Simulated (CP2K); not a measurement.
## Near-edge X-ray absorption of succinimide by TDDFT

Wanted: line positions and strengths at the C K edge of succinimide.

Calculated with CP2K 2026.2; linear-response TDDFT with core-valence separation, all-electron GAPW.

This is a report of a sequence of runs, with most program output left out.

### Step 1. The starting structure

Bond lengths: O1–C2 1.219 Å, C2–C3 1.500 Å, C3–C4 1.522 Å, C4–C5 1.500 Å, C5–O6 1.219 Å, C2–N7 1.354 Å, C5–N7 1.354 Å, C3–H8 1.094 Å, C3–H9 1.094 Å, C4–H10 1.094 Å, C4–H11 1.094 Å, N7–H12 1.007 Å. Angles: O1–C2–C3 125.6°, O1–C2–N7 125.4°, C3–C2–N7 109.0°, C2–C3–C4 104.3°, C2–C3–H8 109.9°, C2–C3–H9 109.9°, C4–C3–H8 111.4°, C4–C3–H9 111.4°, H8–C3–H9 109.7°, C3–C4–C5 104.3°, C3–C4–H10 111.4°, C3–C4–H11 111.4°, C5–C4–H10 109.9°, C5–C4–H11 109.9°.

### Step 2. Relaxing the start structure

The start structure is a rough guess, built from the bonding pattern.

run.inp reads:

```
&GLOBAL
  PROJECT mol
  RUN_TYPE GEO_OPT
  PRINT_LEVEL LOW
  PREFERRED_DIAG_LIBRARY SCALAPACK
&END GLOBAL
&MOTION
  &GEO_OPT
    OPTIMIZER BFGS
    MAX_ITER 60
    MAX_FORCE 6.0E-4
    MAX_DR 6.0E-3
    RMS_DR 3.0E-3
  &END GEO_OPT
&END MOTION
&FORCE_EVAL
  &DFT
    BASIS_SET_FILE_NAME BASIS_MOLOPT_UZH
    POTENTIAL_FILE_NAME POTENTIAL_UZH
    CHARGE 0
    &MGRID
      CUTOFF 320
      REL_CUTOFF 40
    &END MGRID
    &SCF
      EPS_SCF 1.0E-6
      MAX_SCF 60
    &END SCF
    &XC
      &XC_FUNCTIONAL PBE
      &END XC_FUNCTIONAL
    &END XC
  &END DFT
  &SUBSYS
    &CELL
      ABC 12 12 12
      PERIODIC XYZ
    &END CELL
    &TOPOLOGY
      &CENTER_COORDINATES
      &END CENTER_COORDINATES
    &END TOPOLOGY
    &COORD
      O     2.365200    0.408700    0.696100
      C     1.195900    0.281700    0.374200
      C     0.567400   -0.974700   -0.150900
      C    -0.886800   -0.595600   -0.392000
      C    -0.966700    0.845500    0.015500
      O    -1.969200    1.538700   -0.022800
      N     0.255100    1.254200    0.433600
      H     0.653700   -1.773300    0.591400
      H     1.059800   -1.278400   -1.079100
      H    -1.562900   -1.195400    0.223800
      H    -1.156800   -0.700500   -1.446700
      H     0.445200    2.189200    0.756900
    &END COORD
    &KIND O
      BASIS_SET TZV2P-MOLOPT-PBE-GTH-q6
      POTENTIAL GTH-PBE-q6
    &END KIND
    &KIND C
      BASIS_SET TZV2P-MOLOPT-PBE-GTH-q4
      POTENTIAL GTH-PBE-q4
    &END KIND
    &KIND N
      BASIS_SET TZV2P-MOLOPT-PBE-GTH-q5
      POTENTIAL GTH-PBE-q5
    &END KIND
    &KIND H
      BASIS_SET TZV2P-MOLOPT-PBE-GTH-q1
      POTENTIAL GTH-PBE-q1
    &END KIND
  &END SUBSYS
&END FORCE_EVAL
```

Run with:

```
$ OMP_NUM_THREADS=4 cp2k.psmp -i run.inp -o run.out
```

Elapsed: 94 s, on 4 threads of Arm Neoverse V1, shared host; peak memory 1.1 GiB; 4.8 min of CPU time.

The optimisation converged. Bond lengths (Å): O1–C2 1.219, C2–C3 1.527, C2–N7 1.394, C3–C4 1.537, C4–C5 1.528, C5–O6 1.219, C5–N7 1.393, C–H 1.097, N–H 1.018.

### Step 3. C K edge, PBEh(45%), aug-cc-pVDZ

One atom of each bonding pattern is excited: C2 (bonded to C, N and O), counted 2 times and C3 (bonded to 2 C and 2 H), counted 2 times.

run.inp reads:

```
&GLOBAL
  PROJECT mol
  RUN_TYPE ENERGY
  PRINT_LEVEL LOW
  PREFERRED_DIAG_LIBRARY SCALAPACK
&END GLOBAL
&FORCE_EVAL
  &DFT
    BASIS_SET_FILE_NAME EMSL_BASIS_SETS
    POTENTIAL_FILE_NAME POTENTIAL
    AUTO_BASIS RI_XAS MEDIUM
    CHARGE 0
    &MGRID
      CUTOFF 300
      REL_CUTOFF 50
      NGRIDS 5
    &END MGRID
    &QS
      METHOD GAPW
    &END QS
    &POISSON
      PERIODIC NONE
      PSOLVER WAVELET
    &END POISSON
    &SCF
      SCF_GUESS ATOMIC
      EPS_SCF 1.0E-07
      MAX_SCF 60
    &END SCF
    &XC
      &XC_FUNCTIONAL
        &HYB_GGA_XC_PBEH
          _BETA 0.45
        &END HYB_GGA_XC_PBEH
      &END XC_FUNCTIONAL
      &HF
        FRACTION 0.45
        &MEMORY
          MAX_MEMORY 6000
        &END MEMORY
      &END HF
    &END XC
    &XAS_TDP
      &DONOR_STATES
        DEFINE_EXCITED BY_INDEX
        ATOM_LIST 2 3
        STATE_TYPES 1s 1s
        N_SEARCH 7
        LOCALIZE
      &END DONOR_STATES
      TAMM_DANCOFF T
      N_EXCITED 30
      GRID C 150 200
      &KERNEL
        RI_REGION 3
        &XC_FUNCTIONAL
          &HYB_GGA_XC_PBEH
            _BETA 0.45
          &END HYB_GGA_XC_PBEH
        &END XC_FUNCTIONAL
        &EXACT_EXCHANGE
          FRACTION 0.45
        &END EXACT_EXCHANGE
      &END KERNEL
    &END XAS_TDP
    &LOCALIZE
    &END LOCALIZE
  &END DFT
  &SUBSYS
    &CELL
      ABC 13 13 13
      PERIODIC NONE
    &END CELL
    &TOPOLOGY
      &CENTER_COORDINATES
      &END CENTER_COORDINATES
    &END TOPOLOGY
    &COORD
      O     2.404292    0.432335    0.695895
      C     1.240514    0.267486    0.373675
      C     0.565274   -0.997276   -0.150823
      C    -0.902342   -0.609526   -0.390511
      C    -1.004743    0.862573    0.006108
      O    -1.979351    1.593951   -0.020965
      N     0.262474    1.259054    0.428292
      H     0.694950   -1.792940    0.593934
      H     1.090014   -1.324375   -1.057674
      H    -1.613985   -1.183957    0.215856
      H    -1.220323   -0.713757   -1.435758
      H     0.463225    2.206434    0.741970
    &END COORD
    &KIND O
      BASIS_SET aug-cc-pVDZ
      POTENTIAL ALL
    &END KIND
    &KIND C
      BASIS_SET aug-cc-pVDZ
      POTENTIAL ALL
    &END KIND
    &KIND N
      BASIS_SET aug-cc-pVDZ
      POTENTIAL ALL
    &END KIND
    &KIND H
      BASIS_SET aug-cc-pVDZ
      POTENTIAL ALL
    &END KIND
  &END SUBSYS
&END FORCE_EVAL
```

The job ended after 48 s (4 threads; peak memory 2.4 GiB).

206 basis functions. The leading line of an atom is its first one with 35 % of the strongest within 2.5 eV of its lowest line over the strength cut. The first lines with a strength over 0.0015, states within 0.01 eV together:

| atom | energy (eV) | states | strength, one atom |
| --- | --- | --- | --- |
| C2 (bonded to C, N and O), 2 alike | 283.14 | 1 | 0.0740 |
|  | 288.92 | 1 | 0.0019 |
|  | 289.07 | 1 | 0.0078 |
|  | 289.81 | 1 | 0.0102 |
|  | 289.91 | 1 | 0.0108 |
|  | 289.92 | 1 | 0.0020 |
|  | 290.51 | 1 | 0.0033 |
| C3 (bonded to 2 C and 2 H), 2 alike | 284.48 | 1 | 0.0092 |
|  | 284.79 | 1 | 0.0108 |
|  | 285.72 | 1 | 0.0120 |
|  | 285.82 | 1 | 0.0095 |
|  | 286.13 | 1 | 0.0043 |
|  | 286.81 | 1 | 0.0221 |
|  | 286.97 | 1 | 0.0065 |

On this uncorrected scale the thresholds (GW2X ionisation energy less its shift, from the run below) lie at C2 289.8 and C3 287.0 eV; lines above them are discretised continuum.

Broadened with Gaussians of full width 0.5 eV, alike atoms added (oscillator strength per eV; rows of zeros left out):

| E (eV) | sum | C2 | C3 |
| --- | --- | --- | --- |
| 282.50 | 0.003 | 0.003 | 0.000 |
| 282.75 | 0.051 | 0.051 | 0.000 |
| 283.00 | 0.221 | 0.221 | 0.000 |
| 283.25 | 0.245 | 0.244 | 0.000 |
| 283.50 | 0.071 | 0.068 | 0.003 |
| 283.75 | 0.010 | 0.005 | 0.005 |
| 284.00 | 0.005 | 0.000 | 0.005 |
| 284.25 | 0.021 | 0.000 | 0.021 |
| 284.50 | 0.050 | 0.000 | 0.050 |
| 284.75 | 0.055 | 0.000 | 0.055 |
| 285.00 | 0.026 | 0.000 | 0.026 |
| 285.25 | 0.009 | 0.000 | 0.009 |
| 285.50 | 0.038 | 0.000 | 0.038 |
| 285.75 | 0.082 | 0.000 | 0.082 |
| 286.00 | 0.058 | 0.000 | 0.058 |
| 286.25 | 0.023 | 0.000 | 0.023 |
| 286.50 | 0.034 | 0.000 | 0.034 |
| 286.75 | 0.102 | 0.000 | 0.102 |
| 287.00 | 0.115 | 0.000 | 0.115 |
| 287.25 | 0.086 | 0.000 | 0.086 |
| 287.50 | 0.076 | 0.001 | 0.075 |
| 287.75 | 0.075 | 0.002 | 0.073 |
| 288.00 | 0.051 | 0.001 | 0.049 |
| 288.25 | 0.016 | 0.001 | 0.015 |
| 288.50 | 0.017 | 0.004 | 0.013 |
| 288.75 | 0.042 | 0.017 | 0.026 |
| 289.00 | 0.062 | 0.035 | 0.026 |
| 289.25 | 0.055 | 0.024 | 0.031 |
| 289.50 | 0.067 | 0.025 | 0.042 |
| 289.75 | 0.098 | 0.074 | 0.024 |
| 290.00 | 0.087 | 0.071 | 0.016 |
| 290.25 | 0.052 | 0.030 | 0.023 |
| 290.50 | 0.067 | 0.049 | 0.018 |
| 290.75 | 0.077 | 0.061 | 0.016 |
| 291.00 | 0.060 | 0.027 | 0.033 |

### Step 4. GW2X correction, C K edge

Changed: GW2X switched on. The orbitals of the earlier run with this functional and basis are copied in, so most of the SCF is skipped.

run.inp: that of step 3 with these lines changed.

```diff
@@ -25,3 +25,3 @@
     &SCF
-      SCF_GUESS ATOMIC
+      SCF_GUESS RESTART
       EPS_SCF 1.0E-07
@@ -64,2 +64,4 @@
       &END KERNEL
+      &GW2X
+      &END GW2X
     &END XAS_TDP
```

The job ended after 21 s (4 threads; peak memory 2.5 GiB).

The closing ENERGY line (-358.632 Ha) differs from the SCF total energy (-360.343 Ha); it is printed after the GW2X step and isn't used here.

Against PBEh(45%) in aug-cc-pVDZ, the leading lines move by +6.42 eV (C2, to 289.56) and +6.09 eV (C3, to 290.57).

| atom | GW2X shift (eV) | core ionisation energy (eV) | leading line (eV) | term value (eV) |
| --- | --- | --- | --- | --- |
| C2 | 6.42 | 296.20 | 289.56 | 6.64 |
| C3 | 6.09 | 293.10 | 290.57 | 2.53 |

### Step 5. Another functional, C K edge

Changed: functional from PBEh(45%) to PBE0.

run.inp: that of step 3 with these lines changed.

```diff
@@ -32,3 +32,2 @@
         &HYB_GGA_XC_PBEH
-          _BETA 0.45
         &END HYB_GGA_XC_PBEH
@@ -36,3 +35,3 @@
       &HF
-        FRACTION 0.45
+        FRACTION 0.25
         &MEMORY
@@ -57,3 +56,2 @@
           &HYB_GGA_XC_PBEH
-            _BETA 0.45
           &END HYB_GGA_XC_PBEH
@@ -61,3 +59,3 @@
         &EXACT_EXCHANGE
-          FRACTION 0.45
+          FRACTION 0.25
         &END EXACT_EXCHANGE
```

Run time: 48 s. Hardware: 4 threads; peak memory 2.4 GiB.

Against PBEh(45%) in aug-cc-pVDZ, the leading lines move by -5.04 eV (C2, to 278.10) and -6.52 eV (C3, to 277.96); the strength of C2's goes from 0.0740 to 0.0597. The next line of C2 over the strength cut lies 2.42 eV higher, against 5.78.

### Step 6. GW2X on another functional, C K edge

Changed: functional from PBEh(45%) to PBE0 and GW2X switched on. The orbitals of the earlier run with this functional and basis are copied in, so most of the SCF is skipped.

run.inp: that of step 3 with these lines changed.

```diff
@@ -25,3 +25,3 @@
     &SCF
-      SCF_GUESS ATOMIC
+      SCF_GUESS RESTART
       EPS_SCF 1.0E-07
@@ -32,3 +32,2 @@
         &HYB_GGA_XC_PBEH
-          _BETA 0.45
         &END HYB_GGA_XC_PBEH
@@ -36,3 +35,3 @@
       &HF
-        FRACTION 0.45
+        FRACTION 0.25
         &MEMORY
@@ -57,3 +56,2 @@
           &HYB_GGA_XC_PBEH
-            _BETA 0.45
           &END HYB_GGA_XC_PBEH
@@ -61,5 +59,7 @@
         &EXACT_EXCHANGE
-          FRACTION 0.45
+          FRACTION 0.25
         &END EXACT_EXCHANGE
       &END KERNEL
+      &GW2X
+      &END GW2X
     &END XAS_TDP
```

It took 21 s on 4 threads; peak memory 2.5 GiB.

The closing ENERGY line (-358.614 Ha) differs from the SCF total energy (-360.327 Ha); it is printed after the GW2X step and isn't used here.

Against PBEh(45%) in aug-cc-pVDZ, the leading lines move by +8.50 eV (C2, to 291.64) and +6.75 eV (C3, to 291.23). The next line of C2 over the strength cut lies 2.41 eV higher, against 5.78.

| atom | GW2X shift (eV) | core ionisation energy (eV) | leading line (eV) | term value (eV) |
| --- | --- | --- | --- | --- |
| C2 | 13.54 | 295.74 | 291.64 | 4.10 |
| C3 | 13.26 | 292.85 | 291.23 | 1.62 |

### Step 7. Another basis, C K edge

Changed: basis from aug-cc-pVDZ to 6-31G*.

run.inp: that of step 3 with these lines changed.

```diff
@@ -92,3 +92,3 @@
     &KIND O
-      BASIS_SET aug-cc-pVDZ
+      BASIS_SET 6-31G*
       POTENTIAL ALL
@@ -96,3 +96,3 @@
     &KIND C
-      BASIS_SET aug-cc-pVDZ
+      BASIS_SET 6-31G*
       POTENTIAL ALL
@@ -100,3 +100,3 @@
     &KIND N
-      BASIS_SET aug-cc-pVDZ
+      BASIS_SET 6-31G*
       POTENTIAL ALL
@@ -104,3 +104,3 @@
     &KIND H
-      BASIS_SET aug-cc-pVDZ
+      BASIS_SET 6-31G*
       POTENTIAL ALL
```

Run time: 23 s. Hardware: 4 threads; peak memory 1.4 GiB.

Against PBEh(45%) in aug-cc-pVDZ, the leading line moves by +0.10 eV, to 283.24 eV. For C3 the rule picks another line of the list in the two runs, so no shift is given. The next line of C2 over the strength cut lies 6.43 eV higher, against 5.78.

| atom | energy (eV) | states | strength, one atom |
| --- | --- | --- | --- |
| C2 (bonded to C, N and O), 2 alike | 283.24 | 1 | 0.0737 |
|  | 289.67 | 1 | 0.0084 |
|  | 290.23 | 1 | 0.0239 |
|  | 290.95 | 1 | 0.0221 |
| C3 (bonded to 2 C and 2 H), 2 alike | 285.13 | 1 | 0.0112 |
|  | 285.68 | 1 | 0.0233 |
|  | 286.44 | 1 | 0.0403 |
|  | 286.90 | 1 | 0.0330 |

### Step 8. Full TDDFT, C K edge

Changed: the Tamm–Dancoff approximation dropped. The orbitals of the earlier run with this functional and basis are copied in, so most of the SCF is skipped.

run.inp: that of step 3 with these lines changed.

```diff
@@ -25,3 +25,3 @@
     &SCF
-      SCF_GUESS ATOMIC
+      SCF_GUESS RESTART
       EPS_SCF 1.0E-07
@@ -50,3 +50,3 @@
       &END DONOR_STATES
-      TAMM_DANCOFF T
+      TAMM_DANCOFF F
       N_EXCITED 30
```

The job ended after 19 s (4 threads; peak memory 2.3 GiB; 58 s of CPU time).

Against PBEh(45%) in aug-cc-pVDZ, the leading lines stay where they were.

### Step 9. A changed run, C K edge

In this try the input is made faulty on purpose, to show what that does.

run.inp: that of step 3 with these lines changed.

```diff
@@ -25,3 +25,3 @@
     &SCF
-      SCF_GUESS ATOMIC
+      SCF_GUESS RESTART
       EPS_SCF 1.0E-07
@@ -48,3 +48,2 @@
         N_SEARCH 7
-        LOCALIZE
       &END DONOR_STATES
@@ -65,4 +64,2 @@
     &END XAS_TDP
-    &LOCALIZE
-    &END LOCALIZE
   &END DFT
```

Wall time 19 s (4 threads); peak memory 2.3 GiB.

The input has a fault: the core orbitals of equivalent atoms are not localised. Against PBEh(45%) in aug-cc-pVDZ, the leading lines move by +0.19 eV (C2, to 283.33) and +1.07 eV (C3, to 285.55); the strength of C2's goes from 0.0740 to 0.0678. The next line of C2 over the strength cut lies 4.48 eV higher, against 5.78.

The donor orbital has only 64 % of its charge on the excited atom.

| atom | energy (eV) | states | strength, one atom |
| --- | --- | --- | --- |
| C2 (bonded to C, N and O), 2 alike | 283.33 | 1 | 0.0678 |
|  | 287.81 | 2 | 0.0028 |
|  | 288.97 | 1 | 0.0017 |
|  | 289.13 | 1 | 0.0080 |
| C3 (bonded to 2 C and 2 H), 2 alike | 285.55 | 1 | 0.0028 |
|  | 286.60 | 1 | 0.0023 |
|  | 287.62 | 1 | 0.0040 |
|  | 288.44 | 1 | 0.0041 |

### Step 10. The C K edge level by level

| level | exact exchange (%) | C2 (eV) | C3 (eV) |
| --- | --- | --- | --- |
| PBE0 | 25 | 278.10 | 277.96 |
| PBEh(45%) | 45 | 283.14 | 284.48 |
| PBE0 + GW2X | 25 | 291.64 | 291.23 |
| PBEh(45%) + GW2X | 45 | 289.56 | 290.57 |

Leading lines.

### Step 11. Outcome

| Item | Value |
| --- | --- |
| C 1s ionisation energy, PBEh(45%) + GW2X | C2 296.20 and C3 293.10 eV |
| C K edge, leading lines, PBEh(45%) + GW2X | C2 289.56 eV and C3 290.57 eV |

What this shows: With GW2X the ionisation energy of C2 follows the functional less (295.74 and 296.20 eV) than the term value does (4.10 and 6.64 eV). At the C K edge the leading line of C2 moves from 278.1 eV (PBE0) to 283.1 eV (PBEh(45%)); with GW2X it lies at 291.6 eV (PBE0) and 289.6 eV (PBEh(45%)). At PBEh(45%) + GW2X the leading lines run from C2 (bonded to C, N and O) to C3 (bonded to 2 C and 2 H) over 1.01 eV. Lines are vertical, at one geometry, with no vibrational structure. GW2X ionisation energies and lines can be off by 1 to 2 eV either way, and a good line position may hide errors that cancel. These values hold no scalar relativity, about 0.1 eV for C 1s. Rydberg lines, and the discretised continuum above threshold, depend on the basis and the box.

[Logs are printed without paths, hosts, clocks, repeated set-up lines and the standing remarks that a program may print on its own settings, such as how far it seeks lower states.]

[Hosts, paths, dates, database ids (printed as entryN), source tags and the programs' standing remarks are cut or masked in the printed files.]
